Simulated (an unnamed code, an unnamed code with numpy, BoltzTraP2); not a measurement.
# NaAgH2 (invented, alpha-NaFeO2 type): Seebeck coefficient, 600 K against p-type doping, fitted and tested on a withheld row

System: NaAgH2 (invented, alpha-NaFeO2 type), 1 Na, 1 Ag and 2 H in the cell, space group R-3m. Cell as run: a = 5.450, b = 5.450, c = 5.450 Å, angles 33.3, 33.3, 33.3°, 4 atoms. From the study “NaAgH2 (invented, alpha-NaFeO2 type): band edges, effective masses and transport”.

Method: DFT LDA, scalar-relativistic, plane waves, PAW (unnamed code). Settings shared by all rows: cutoff 420 eV. At 300 K and 1e18 cm⁻³ the electrons give a Lorenz number of 2.15e-8 V²/K², against 1.86e-8 for one parabolic band: non-parabolic or further bands raise it, and so does an edge that the interpolation resolves poorly, so the value is rough. Semilocal functionals usually give gaps that are too small, and light masses that are too light along with them. Spin–orbit coupling is left out, which can shift and split bands of the heavier elements. The structure was built on a prototype and is not known to exist; its stability against other structures was not tested.

Boltzmann transport in rigid bands with a constant relaxation time, without phonon drag. Mean of the diagonal.

Computed values, one withheld:

```csv
p-type doping (cm⁻³),"Seebeck coefficient, 600 K (μV/K)"
1.000e17,981.2
1.000e18,?
3.000e18,688.2
1.000e19,584.4
3.000e19,489.7
1.000e20,385.9
3.000e20,291.1
1.000e21,186.9
```

**Question.** Choose a law, fit it, and give the withheld Seebeck coefficient, 600 K (p-type doping = 1.000e18 cm⁻³).

**Law.** For a non-degenerate semiconductor the Seebeck coefficient moves by (k/e) ln 10 = 198 μV/K for each decade of carriers, a straight line in log10 n. Only rows with |S| over 200 μV/K (a picked bound, near the onset of degeneracy) and past any maximum of |S| are used. In symbols, S = c0 + c1 log10 n, with Seebeck coefficient, 600 K in μV/K.

**Fit.** Least squares on 6 rows: the means are 19.0718 for log10 n and 570.083 for the value; the sums about the means are Sxx = 7.65163 and Sxy = -1518.59. So c1 = Sxy/Sxx = -198.467 and c0 = 570.083 − c1 × 19.0718 = 4355.21.

| p-type doping (cm⁻³) | log10 n | computed | fit | computed − fit |
| --- | --- | --- | --- | --- |
| 1.000e17 | 17 | 981.2 | 981.27 | -0.07 |
| 3.000e18 | 18.477 | 688.2 | 688.14 | 0.06 |
| 1.000e19 | 19 | 584.4 | 584.34 | 0.06 |
| 3.000e19 | 19.477 | 489.7 | 489.67 | 0.03 |
| 1.000e20 | 20 | 385.9 | 385.87 | 0.03 |
| 3.000e20 | 20.477 | 291.1 | 291.20 | -0.10 |

The slope is -198 μV/K a decade, 100 % of the non-degenerate 198.

**Prediction.** At p-type doping = 1.000e18 cm⁻³, log10 n = 18, so the law predicts 782.80 μV/K. The computed value is 782.8 μV/K, within one unit of its last digit of the prediction. The row lies between fitted rows, so this is an interpolation. The miss is of the size of the rounding of the printed values.

Wall times in the study that this comes from, which may hold more runs than are used here (unnamed code, LDA, NaAgH2, 4 atoms, cutoff 420 eV), all on 2 threads of AMD EPYC 9R45 (Zen 5), shared host:

| run | k-mesh | dense mesh | runs | wall time |
| --- | --- | --- | --- | --- |
| SCF | 6×6×6 | – | 1 | 0.43 s |
| cell relaxation | 6×6×6 | – | 1 | 2.6 s |
| cell relaxation | 12×12×12 | – | 2 | 2.8 to 6 s each |
| SCF, dense-mesh levels and bands, from a saved state | 12×12×12 | 18×18×18 | 1 | 4.2 s |
| SCF and states at listed k-points, from a saved state | 12×12×12 | – | 3 | 1.8 to 2.6 s each |

[Launcher and loader lines and one remark on files are left out of these logs.]

[Logs are printed without paths, hosts, clocks, repeated set-up lines and the standing remarks that a program may print on its own settings, such as how far it seeks lower states.]

[Hosts, paths, dates, database ids (printed as entryN), source tags and the programs' standing remarks are cut or masked in the printed files.]
